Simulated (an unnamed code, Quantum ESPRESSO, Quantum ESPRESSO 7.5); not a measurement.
# Screening and band shifts of 1T-VSSe, 1 layer

Aim: how 1T-VSSe, 1 layer screens a field along its normal, and what the field does to its bands.

Main program and level: Quantum ESPRESSO 7.5; plane-wave DFT, RPBE, GBRV ultrasoft pseudopotentials made under PBE (geometry and cross-check by the unnamed code with PAW datasets; geometry under PBE).

### 1. The starting structure

The cell holds 3 atoms: 1 Se, 1 V and 1 S. Cell: a = 3.250 Å, b = 3.250 Å, c = 20.366 Å, α = 90.0°, β = 90.0°, γ = 120.0°. It derives from VSSe. Vacuum lies along c.

This sheet is a model structure: its symmetry is held, and its stability is not tested here.

### 2. Relaxation with the unnamed code

The geometry comes first, from a plane-wave PAW code, so that the later runs on this slab share one structure.

The input, input.yaml:

```yaml
crystal:
  lattice:
    - [3.25, 0.0, 0.0]
    - [-1.625, 2.8145825623, 0.0]
    - [0.0, 0.0, 20.3660927899]
  atoms:
    - { symbol: Se, position: [0.6666666667, 0.3333333333, 0.4173603689] }
    - { symbol: V, position: [0.0, 0.0, 0.5055182648], spin: 1.0 }
    - { symbol: S, position: [0.3333333333, 0.6666666667, 0.5826396311] }
magnetization:
  spin_polarized: true
kpoints:
  mp_grid: { grid: [12, 12, 1] }
hamiltonian:
  xc: pbe
scf:
  occupations: { method: fermi_dirac, width: 0.05 }
  convergence: { dr2_threshold: 1.0e-08 }
efield:
  axis: 3
  dipole_correction: true
  ramp_position: 0.97
  ramp_width: 0.04
relax:
  f_tol: 0.01
  cell: { fix: [c, alpha, beta] }
output:
  write_potential: true
  write_density: true
  volumetric_format: npy
```

The run is started by

```sh
dft run input.yaml --threads 4 --pin off --max-ram 8192MiB --backend cpu --events-out ev --progress --plain --runs-dir out
```

Numbers of over 12 decimals in the logs are rounded to 6 here.

Log:

```text
Warning: relax.cell: scf.convergence.dr2_threshold = 1e-8 eV is looser than the 3e-10 eV advised for a relaxation that steers and ends on the stress (1e-10 eV for each atom of the cell: 3). What an SCF threshold leaves in a stress goes as its square root, and in the free energy as the threshold itself, and one threshold admits the most on a small cell: [figures from the program's tests cut] Set scf.convergence.dr2_threshold to 3e-10 eV or tighter. The threshold is an SCF's pass mark: one that does not reach it within its budget of iterations ends unconverged, or closes short of it on a stop that the run arms, and scf.convergence.dr2_threshold's page says what that costs each kind of run
Engine: dft, x86_64-unknown-linux-gnu
Pseudopotentials: kind: paw
Pseudopotential: Se, paw, valence charge 16, recommended cutoff 420 eV (normal), Se.paw
Pseudopotential: V, paw, valence charge 13, recommended cutoff 420 eV (normal), V.paw
Pseudopotential: S, paw, valence charge 6, recommended cutoff 420 eV (normal), S.paw
Functional definition: PBE
  parameter kappa = 0.804
  parameter beta = 0.066725
  exchange = pbe_x(kappa = kappa, mu = beta*pi^2/3)
  correlation = pbe_c(beta = beta)
Crystal: 3 atoms, lattice volume = 186.297 Å³
Basis set: ecut = 420 eV, 3705 PW (Γ), exchange–correlation on 48×48×288 points (8 copies of the dense FFT grid, shifted against one another)
Bands: 22, of which v1, the nominal top of the filled ones, is band 18 counted from 1 (17 counted from 0)
Symmetry: 6 space group operations
k-points: 19 of 144 (time reversal used)
Non-local potential: Se, projectors of the file, l = 0: 2, l = 1: 2, l = 2: 3, l = 3: 1
Non-local potential: V, projectors of the file, l = 0: 3, l = 1: 2, l = 2: 3, l = 3: 1
Non-local potential: S, projectors of the file, l = 0: 2, l = 1: 2, l = 2: 2
PAW form: soft (Blöchl's): semilocal exchange-correlation on the pseudo side does not see the compensation charge
PAW one-centre angular grid: Se, 590 points (default); XC on 64 Gauss nodes
PAW one-centre angular grid: V, 590 points (default); XC on 64 Gauss nodes
PAW one-centre angular grid: S, 110 points (default); XC on 64 Gauss nodes
Initial density: superposition of atomic densities (neutral atoms: chi_scale 0, normalization atom)
Starting moments: Σ|m| = 1 μB on 1 of 3 sites
Initial wavefunctions: pseudopotential atomic-orbital guess
Functional: x = pbe(κ = 0.804, μ = 0.219515), c = pbe(β = 0.066725)
SCF iter   1: F=—  HF=-9286.381969 eV  |F-HF|=—  |Δ(HF+E_count)|=         —  Δρ=1.73e-2 (↑1.73e-2 ↓1.26e-2)  dr2=2.37e0  dr2_m=3.62e-2  M=0.716 μB ∫|m|=0.959 μB  β_m=1.00  ethr=3.10e-3  p=0.000 e·Å  D=7.58e-7 V/Å  ΔV_dip=-0.00 eV  dr2_dipole=1.45e-1  V_vac-E_F(+/−)=6.34/6.34 eV  ⟨swp⟩=9.1  Hψ=4595  notcnv=0
Mixer restart at iter 1: flushing history
efield: sawtooth ramp at fractional position 0.9700 (set: `efield.ramp_position`, or a place that a band, a saddle search or an elastic batch's reference lends), width 0.0400; the density the first Hamiltonian is built on has a dipole p = 0.000 e·Å; the dipole correction subtracts the counter field D = 7.58e-7 V/Å, which shifts the + side's vacuum level by -0.00 eV against the − side's; the planar-averaged density in the ramp window peaks in size at 1.0e-5 e/Å³
preconditioner: auto → LDOS  [metal: Δε(μ)=0.043 eV  Ē_g=7.220 eV  σ=0.050 eV  W_gap=0.21  n_scr=12 (ndim 8)  ℏωp=11.2 eV  f_vac=0.653  D(μ)=1.16/eV (n_scr^D=6)]
spin=Collinear: LDOS preconditioning applied to the charge; magnetization (m = ρ↑ − ρ↓) channel mixes plain (no charge-response kernel on spin).
SCF iter   2: F=—  HF=-9285.729177 eV  |F-HF|=—  |Δ(HF+E_count)|=   6.53e-1  Δρ=8.07e-3 (↑7.16e-3 ↓8.07e-3)  dr2=5.20e-1  dr2_m=9.23e-4  M=0.720 μB ∫|m|=1.006 μB  β_m=0.92  ethr=3.10e-3  p=-0.024 e·Å  D=-2.31e-2 V/Å  ΔV_dip=0.47 eV  dr2_dipole=1.70e-2  V_vac-E_F(+/−)=5.89/5.42 eV  ⟨swp⟩=2.0  Hψ=1493  notcnv=0  κ⁻¹=1.0e0(r=1)
SCF iter   3: F=—  HF=-9285.590757 eV  |F-HF|=—  |Δ(HF+E_count)|=   1.38e-1  Δρ=3.29e-3 (↑3.12e-3 ↓3.29e-3)  dr2=6.14e-2  dr2_m=3.54e-4  M=0.728 μB ∫|m|=1.029 μB  β_m=1.00  ethr=1.49e-3  p=-0.035 e·Å  D=-3.43e-2 V/Å  ΔV_dip=0.70 eV  dr2_dipole=1.13e-4  V_vac-E_F(+/−)=5.60/4.90 eV  ⟨swp⟩=2.0  Hψ=1254  notcnv=0  κ⁻¹=3.1e-2(r=2)
SCF iter   4: F=—  HF=-9285.608525 eV  |F-HF|=—  |Δ(HF+E_count)|=         —  Δρ=1.80e-3 (↑1.80e-3 ↓1.45e-3)  dr2=8.45e-3  dr2_m=1.32e-3  M=0.707 μB ∫|m|=0.973 μB  β_m=1.00  ethr=1.75e-4  p=-0.033 e·Å  D=-3.23e-2 V/Å  ΔV_dip=0.66 eV  dr2_dipole=9.65e-5  V_vac-E_F(+/−)=5.56/4.91 eV  ⟨swp⟩=3.0  Hψ=1226  notcnv=0  κ⁻¹=3.1e-2(r=2)
SCF iter   5: F=—  HF=-9285.611218 eV  |F-HF|=—  |Δ(HF+E_count)|=         —  Δρ=9.07e-4 (↑8.57e-4 ↓9.07e-4)  dr2=3.55e-3  dr2_m=1.45e-4  M=0.703 μB ∫|m|=0.953 μB  β_m=1.00  ethr=2.42e-5  p=-0.034 e·Å  D=-3.32e-2 V/Å  ΔV_dip=0.68 eV  dr2_dipole=3.80e-4  V_vac-E_F(+/−)=5.53/4.85 eV  ⟨swp⟩=1.7  Hψ=990  notcnv=0  κ⁻¹=3.1e-2(r=2)
SCF iter   6: F=—  HF=-9285.613998 eV  |F-HF|=—  |Δ(HF+E_count)|=   2.78e-3  Δρ=5.81e-4 (↑5.70e-4 ↓5.81e-4)  dr2=1.02e-3  dr2_m=7.19e-6  M=0.704 μB ∫|m|=0.949 μB  β_m=1.00  ethr=1.01e-5  p=-0.035 e·Å  D=-3.40e-2 V/Å  ΔV_dip=0.69 eV  dr2_dipole=1.39e-5  V_vac-E_F(+/−)=5.52/4.83 eV  ⟨swp⟩=1.5  Hψ=913  notcnv=0  κ⁻¹=7.1e-4(r=3)
SCF iter   7: F=—  HF=-9285.616182 eV  |F-HF|=—  |Δ(HF+E_count)|=   2.18e-3  Δρ=2.99e-4 (↑2.66e-4 ↓2.99e-4)  dr2=1.75e-4  dr2_m=2.49e-5  M=0.708 μB ∫|m|=0.954 μB  β_m=1.00  ethr=2.91e-6  p=-0.035 e·Å  D=-3.38e-2 V/Å  ΔV_dip=0.69 eV  dr2_dipole=4.08e-6  V_vac-E_F(+/−)=5.53/4.84 eV  ⟨swp⟩=2.1  Hψ=1152  notcnv=0  κ⁻¹=4.5e-5(r=4)
SCF iter   8: F=—  HF=-9285.616679 eV  |F-HF|=—  |Δ(HF+E_count)|=   4.97e-4  Δρ=1.83e-4 (↑1.72e-4 ↓1.83e-4)  dr2=4.19e-5  dr2_m=2.91e-5  M=0.714 μB ∫|m|=0.970 μB  β_m=1.00  ethr=4.99e-7  p=-0.034 e·Å  D=-3.32e-2 V/Å  ΔV_dip=0.68 eV  dr2_dipole=3.68e-6  V_vac-E_F(+/−)=5.52/4.84 eV  ⟨swp⟩=2.3  Hψ=1209  notcnv=0  κ⁻¹=8.2e-6(r=5)
SCF iter   9: F=—  HF=-9285.616803 eV  |F-HF|=—  |Δ(HF+E_count)|=   1.24e-4  Δρ=3.42e-5 (↑2.50e-5 ↓3.42e-5)  dr2=7.87e-6  dr2_m=3.63e-7  M=0.720 μB ∫|m|=0.991 μB  β_m=1.00  ethr=1.20e-7  p=-0.034 e·Å  D=-3.27e-2 V/Å  ΔV_dip=0.67 eV  dr2_dipole=1.66e-6  V_vac-E_F(+/−)=5.51/4.85 eV  ⟨swp⟩=2.1  Hψ=1526  notcnv=0  κ⁻¹=7.1e-7(r=6)
[...]
relax step   5: F+E_penalty+E_count = -9285.90987299 eV  Δ(F+E_penalty+E_count) = -3.437e-5 eV  max|allowed force component| = 4.139e-4 eV/Å  Δτ_max = 0.0020 Å  P = +0.004 GPa  Ω = 189.354 Å³  energy of the carried Pulay correction = -1.273e-4 eV  fix = [c, alpha, beta]  reactions: c -0.001 GPa  (9 SCF iters, accepted)
Initial wavefunctions: pseudopotential atomic-orbital guess (no wavefunctions were taken with the density)
iter 1 solved again at ethr=3.59e-7 eV; its pass at ethr=3.10e-3 eV (dr2=1.26e-4 eV) is discarded
SCF iter   1: F=—  HF=-9285.906508 eV  |F-HF|=—  |Δ(HF+E_count)|=         —  Δρ=8.26e-5 (↑8.26e-5 ↓8.16e-5)  dr2=1.12e-6  dr2_m=8.40e-9  M=0.694 μB ∫|m|=0.906 μB  β_m=1.00  ethr=3.59e-7  p=-0.025 e·Å  D=-2.42e-2 V/Å  ΔV_dip=0.49 eV  dr2_dipole=4.28e-9  V_vac-E_F(+/−)=5.45/4.96 eV  ⟨swp⟩=4.1  Hψ=6901  notcnv=0
efield: sawtooth ramp at fractional position 0.9700 (set: `efield.ramp_position`, or a place that a band, a saddle search or an elastic batch's reference lends), width 0.0400; the density the first Hamiltonian is built on has a dipole p = -0.025 e·Å; the dipole correction subtracts the counter field D = -2.42e-2 V/Å, which shifts the + side's vacuum level by +0.49 eV against the − side's; the planar-averaged density in the ramp window peaks in size at 6.8e-6 e/Å³
preconditioner: auto → LDOS  [metal: Δε(μ)=0.109 eV  Ē_g=7.046 eV  σ=0.050 eV  W_gap=0.46  n_scr=10 (ndim 8)  ℏωp=11.1 eV  f_vac=0.678  D(μ)=1.45/eV (n_scr^D=6)]
spin=Collinear: LDOS preconditioning applied to the charge; magnetization (m = ρ↑ − ρ↓) channel mixes plain (no charge-response kernel on spin).
SCF iter   2: F=—  HF=-9285.907912 eV  |F-HF|=—  |Δ(HF+E_count)|=   1.40e-3  Δρ=5.74e-5 (↑5.74e-5 ↓5.74e-5)  dr2=5.46e-7  dr2_m=1.56e-10  M=0.694 μB ∫|m|=0.906 μB  β_m=1.00  ethr=3.19e-9  p=-0.025 e·Å  D=-2.42e-2 V/Å  ΔV_dip=0.49 eV  dr2_dipole=9.47e-13  V_vac-E_F(+/−)=5.45/4.96 eV  ⟨swp⟩=2.8  Hψ=1518  notcnv=0  κ⁻¹=1.0e0(r=1)
SCF iter   3: F=—  HF=-9285.909720 eV  |F-HF|=—  |Δ(HF+E_count)|=   1.81e-3  Δρ=1.55e-5 (↑1.55e-5 ↓1.55e-5)  dr2=4.76e-8  dr2_m=9.99e-11  M=0.694 μB ∫|m|=0.906 μB  β_m=1.00  ethr=1.56e-9  p=-0.025 e·Å  D=-2.42e-2 V/Å  ΔV_dip=0.49 eV  dr2_dipole=2.07e-11  V_vac-E_F(+/−)=5.45/4.96 eV  ⟨swp⟩=3.2  Hψ=1377  notcnv=0  κ⁻¹=1.3e-1(r=2)
SCF iter   4: F=—  HF=-9285.910000 eV  |F-HF|=—  |Δ(HF+E_count)|=   2.81e-4  Δρ=2.35e-6 (↑2.35e-6 ↓2.30e-6)  dr2=1.04e-8  dr2_m=2.05e-10  M=0.694 μB ∫|m|=0.906 μB  β_m=1.00  ethr=1.36e-10  p=-0.025 e·Å  D=-2.42e-2 V/Å  ΔV_dip=0.49 eV  dr2_dipole=2.88e-11  V_vac-E_F(+/−)=5.45/4.96 eV  ⟨swp⟩=3.1  Hψ=1338  notcnv=0  κ⁻¹=1.5e-2(r=3)
SCF iter   5: F=-9285.910019 eV  HF=-9285.910018 eV  |F-HF|=1.79e-6  |Δ(HF+E_count)|=   1.73e-5  Δρ=5.98e-7 (↑5.98e-7 ↓4.98e-7)  dr2=1.87e-9  dr2_m=4.05e-11  M=0.694 μB ∫|m|=0.906 μB  ethr=2.86e-11  p=-0.025 e·Å  D=-2.42e-2 V/Å  ΔV_dip=0.49 eV  dr2_dipole=7.03e-11  V_vac-E_F(+/−)=5.45/4.96 eV  ⟨swp⟩=10.8  Hψ=5268  notcnv=0
SCF 6 converged in 5 iterations: F = -9285.910019 eV  dr2 = 1.87e-9
relax step   6: F+E_penalty+E_count = -9285.91001945 eV  Δ(F+E_penalty+E_count) = -1.465e-4 eV  max|allowed force component| = 3.506e-4 eV/Å  Δτ_max = 0.0000 Å  P = +0.005 GPa  Ω = 189.354 Å³  fix = [c, alpha, beta]  reactions: c +0.001 GPa  stress off target by 7.37e-3 GPa on what of the cell is left free  SCF on the basis re-selected at this cell (its energy is not comparable with the rows above)  (5 SCF iters)
basis re-selected at this cell: Δ(F+E_penalty+E_count) = -1.465e-4 eV, ΔP = +0.002 GPa vs the last step (what re-selecting the basis moved, of the pressure what is left beyond the Pulay correction that the steps carried, after the strain that the cell walked since its last selection, with what the two solves' SCF thresholds leave and, on support functions, any second-order correction that the steps lacked; it is no m [...]
WARN: The output density's exchange-correlation potential varies sharply where the density is thin. Do not read a vacuum level from v_tot or v_xc, or from such a field of the output density. On a cell that repeats whose density bears no net charge and no dipole along the vacuum's axis use v_es (v_loc + v_h of the components); under efield.dipole_correction with no amplitude use v_es + v_field, which holds any externa [...]
SCF converged after 5 iterations
Stability not checked: this state was not tested for a lower state beside it, because the mixer in use, unlike msr1, does not test its closes by its own steps (another_mixer; see scf.mixing.algorithm and scf.lower_state_search)
Magnetization: 0.6935 μB (17.8468 up, 17.1532 down)
Absolute magnetization: 0.9032 μB (∫|ρ↑−ρ↓|, with the PAW one-centre terms)
Spin contamination: 0.0260 ħ² per cell (⟨S²⟩ above its minimum at these occupations)
Per-site moments (μB) at R_I (Å): [(-0.051478, 1.032830), (0.627023, 0.968346), (-0.010780, 0.968346)]
Free energy (F): -9285.910019 eV
Harris-Foulkes:  -9285.910018 eV  (|F-HF|=1.79e-6)
Internal energy: -9285.897845 eV  (E = F + TS)
E sigma→0 (E₀):  -9285.903932 eV
Entropy (-TS):   -0.012174 eV (-4.058 meV/atom)
Fermi energy:    -0.698512 eV
Dipole field:    D = -0.024236 V/Å  (p = -0.025362 e·Å, saw-weighted, corrected)
Work function:   Φ+ = 5.4519 eV   Φ− = 4.9583 eV
Levels:          The Fermi level and band energies are counted from a zero that moves with the ramp; work functions are not
--- Per-component energies (eV) ---
  E_band       = -953.272020
  E_kinetic    = 560.690303
  E_local      = -28800.214659  (includes V_loc(G=0)·N_el)
  E_nonlocal   = -613.334468
  E_hartree    = 14116.791290
  E_xc         = -331.736475
  E_vxc        = -350.911866  (∫ρ·V_xc dr)
  E_paw        = -3623.836881  (= ΣΔE_a)
  E_vpaw       = 17.069789  (= ΣTr[D̂ρ^β])
  E_aug_tail   = -0.000334  (compensation charges beyond the density's cutoff)
  E_efield     = 0.000307  (sawtooth field / dipole correction)
  E_vefield    = -0.158023  (∫n·V_field dr)
  E_ewald      = 9405.743070
  E_smearing   = -0.012174  (= −TS)
  E_closure    = 0.000000  (closes the sum)
  Σ components = -9285.910019   (vs F -9285.910019, Δ=0.00e0)
--- Forces (eV/Å), atoms counted from 1 ---
  atom   1  Se     0.00000000     0.00000000    -0.00022389
  atom   2  V      0.00000000    -0.00000000    -0.00013103
  atom   3  S      0.00000000    -0.00000000     0.00034840
  max |Σ_I F_I| component: 6.52e-6 eV/Å
--- Stress (GPa, compression-positive) ---
        0.007368       0.000000       0.000000
        0.000000       0.007368      -0.000000
       -0.000000      -0.000000       0.000916
  P = ⅓ Tr σ = 0.0052 GPa (0.052 kbar)
--- Band table (eV; the first three rows and the last of 38) ---
  k-point 0 ↑: bands = [... 14 lower, -2.8925, -1.1858, -1.1858, -0.7859, 0.0024, 0.0024, 2.5422, 2.5422]
  k-point 1 ↑: bands = [... 14 lower, -2.6076, -1.5322, -1.3697, -0.9202, -0.0120, 0.1199, 2.1144, 2.4488]
  k-point 2 ↑: bands = [... 14 lower, -2.6953, -2.2606, -1.6929, -1.0656, -0.0059, 0.2441, 1.5136, 2.2823]
  k-point 18 ↓: bands = [... 14 lower, -4.0497, -3.4790, -3.4434, 0.4451, 0.4773, 0.4863, 1.8643, 2.1625]
--- Relaxed structure (5 steps of the walk, 5 accepted, 1 SCFs on fresh bases) ---
  F+E_penalty+E_count = -9285.91001945 eV   max|allowed force component| = 3.506e-4 eV/Å   (the final SCF, on the basis selected at the relaxed cell)
  cell:  # Å, volume = 189.3539 Å³
    - [3.276558, 0.0, 0]
    - [-1.638279, 2.837583, 0]
    - [0, 0, 20.3660927899]
  atoms:
    - { symbol: Se, position: [0.666667, 0.333333, 0.425395] }
    - { symbol: V, position: [3.870991733034358e-19, 0, 0.505936] }
    - { symbol: S, position: [0.333333, 0.666667, 0.574188] }
```

The job ended after 40 s (4 threads of Intel Xeon Platinum 8375C at 2.90GHz (Ice Lake), shared host; peak memory 0.81 GiB).

Step by step:

| step | energy less that of the first step (eV) | largest force component (eV/Å) | pressure (GPa) | volume (Å³) |
| --- | --- | --- | --- | --- |
| 1 | 0.0000 | 1.8964 | -2.55 | 186.30 |
| 2 | -0.2758 | 0.6526 | 0.42 | 188.99 |
| 3 | -0.2920 | 0.1497 | -0.10 | 189.01 |
| 4 | -0.2930 | 0.0234 | -0.01 | 189.19 |
| 5 | -0.2931 | 0.0004 | 0.00 | 189.35 |
| 6* | -0.2932 | 0.0004 | 0.01 | 189.35 |

Relaxation steps marked * repeat the geometry before them on a plane-wave basis chosen anew for their cell, so energy and pressure can jump there.

| cell as run | before | after | change |
| --- | --- | --- | --- |
| a (Å) | 3.250 | 3.277 | +0.8 % |
| b (Å) | 3.250 | 3.277 | +0.8 % |

The atoms that moved most (Å, along periodic axes as changes of fractional coordinates times the final cell, across vacuum about the mean position):

| atom | dx | dy | dz | length |
| --- | --- | --- | --- | --- |
| S3 | 0.000 | 0.000 | -0.172 | 0.172 |
| Se1 | 0.000 | 0.000 | 0.164 | 0.164 |
| V2 | 0.000 | 0.000 | 0.008 | 0.008 |

Final coordinates:

```
Se V S
1.0
     3.27656    0.00000    0.00000
    -1.63828    2.83758    0.00000
     0.00000    0.00000   20.36609
Se V S
1 1 1
Cartesian
  1.6383 0.9459 8.6636
  0.0000 0.0000 10.3039
  0.0000 1.8917 11.6940
```

This step gave:

```
free energy                     : -9285.9100 eV
energy at zero smearing         : -9285.9039 eV
smearing term TS                : 0.01217 eV
Fermi energy                    : -0.6985 eV
magnetization                   : 0.6935 μB
absolute magnetization          : 0.9032 μB
site moments                    : -0.05148, 0.6270, -0.01078 μB
symmetry operations             : 6
work function of the upper face : 5.452 eV
work function of the lower face : 4.958 eV
dipole along the normal         : -0.02536 e·Å
```

(Part 1 of 6 ends here.)

[Logs are printed without paths, hosts, clocks, repeated set-up lines and the standing remarks that a program may print on its own settings, such as how far it seeks lower states.]

[Hosts, paths, dates, database ids (printed as entryN), source tags and the programs' standing remarks are cut or masked in the printed files.]

[Maps of the electrostatic potential energy from the unnamed code leave out the sawtooth potential of an applied field or a dipole correction, so their vacuum need not be flat; planar profiles and work functions include it.]
